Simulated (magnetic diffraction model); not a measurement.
# Which magnetic order? MnAg2F4

Space group I4/mmm (no. 139), a = 3.6510 Å, c = 12.0950 Å.

```
site  atom  x    y       z
  4e    Ag  0    0  0.3465
  2a    Mn  0    0       0
  4e     F  0    0  0.1425
  4c     F  0  1/2       0
```

The compound is invented for this exercise: a known structure type with other elements, its cell scaled to their sizes and not relaxed.

Only Mn is taken to order (form factors of Mn2+); orders and moment sizes are assumed, and not adapted to the symmetry. Radiation: neutrons of λ = 2.36 Å, 5° to 80°; isotropic B of 0.17 Å² (Ag), 0.17 Å² (Mn) and 0.29 Å² (F). Simulated constant-wavelength pattern: nuclear and magnetic terms add, the magnetic one as |2.695 fm × Σ f S⊥ exp(2πi Q·r) exp(−B s²)|², summed over all Q at one angle with the factor 1/(sin²θ cos θ). For collinear order S is the moment m, which repeats by lattice and centring translations R with the sign exp(−2πi k·R). Free-ion form factors, Sears's scattering lengths of 1992, no absorption; a label names one of the reflections at its angle. The strongest nuclear line in the range is 100, and lines under 0.2 are left out.

Above the ordering temperature:

```tsv
2θ (°)	index	I
39.46	(1 0 1)	2.8
45.94	(0 0 4)	6.0
51.70	(1 0 3)	0.8
54.40	(1 1 0)	4.5
59.60	(1 1 2)	54.5
71.63	(1 0 5)	5.3
71.66	(0 0 6)	13.8
73.88	(1 1 4)	100.0
```

Below it (cell unchanged):

```csv
2θ (°),I
22.50,15.4
39.46,11.3
45.94,8.7
51.70,6.2
54.40,6.1
59.60,57.4
71.63,7.5
71.66,14.5
73.88,101.7
```

**Question.** Find the propagation vector, then choose among these models:
A. collinear moments along [001], 3.79 μB on Mn
B. collinear moments along [111], 3.79 μB on Mn
C. collinear moments along [010], 3.79 μB on Mn

No line moves, and magnetic intensity falls on nuclear lines such as the one at 22.50°, so the magnetic cell equals the chemical primitive cell: k = 0.

Magnetic intensity, observed (below minus above) and for each model:

| 2θ (°) | index | observed | A | B | C |
| --- | --- | --- | --- | --- | --- |
| 22.50 | (0 0 2) | 15.3 | <0.2 | 2.4 | 15.3 |
| 39.46 | (1 0 1) | 8.6 | 14.5 | 13.6 | 8.6 |
| 45.94 | (0 0 4) | 2.6 | <0.2 | 0.4 | 2.6 |
| 51.70 | (1 0 3) | 5.4 | 4.1 | 4.3 | 5.4 |
| 54.40 | (1 1 0) | 1.6 | 3.2 | 3.0 | 1.6 |
| 59.60 | (1 1 2) | 2.8 | 4.1 | 3.9 | 2.8 |
| 71.63 | (1 0 5) | 2.3 | 0.8 | 1.1 | 2.3 |
| 71.66 | (0 0 6) | 0.7 | <0.2 | 0.1 | 0.7 |

Model C matches.

The structure used: k = (0 0 0), collinear moments along [010], 3.79 μB on Mn.

[Logs are printed without paths, hosts, clocks, repeated set-up lines and the standing remarks that a program may print on its own settings, such as how far it seeks lower states.]
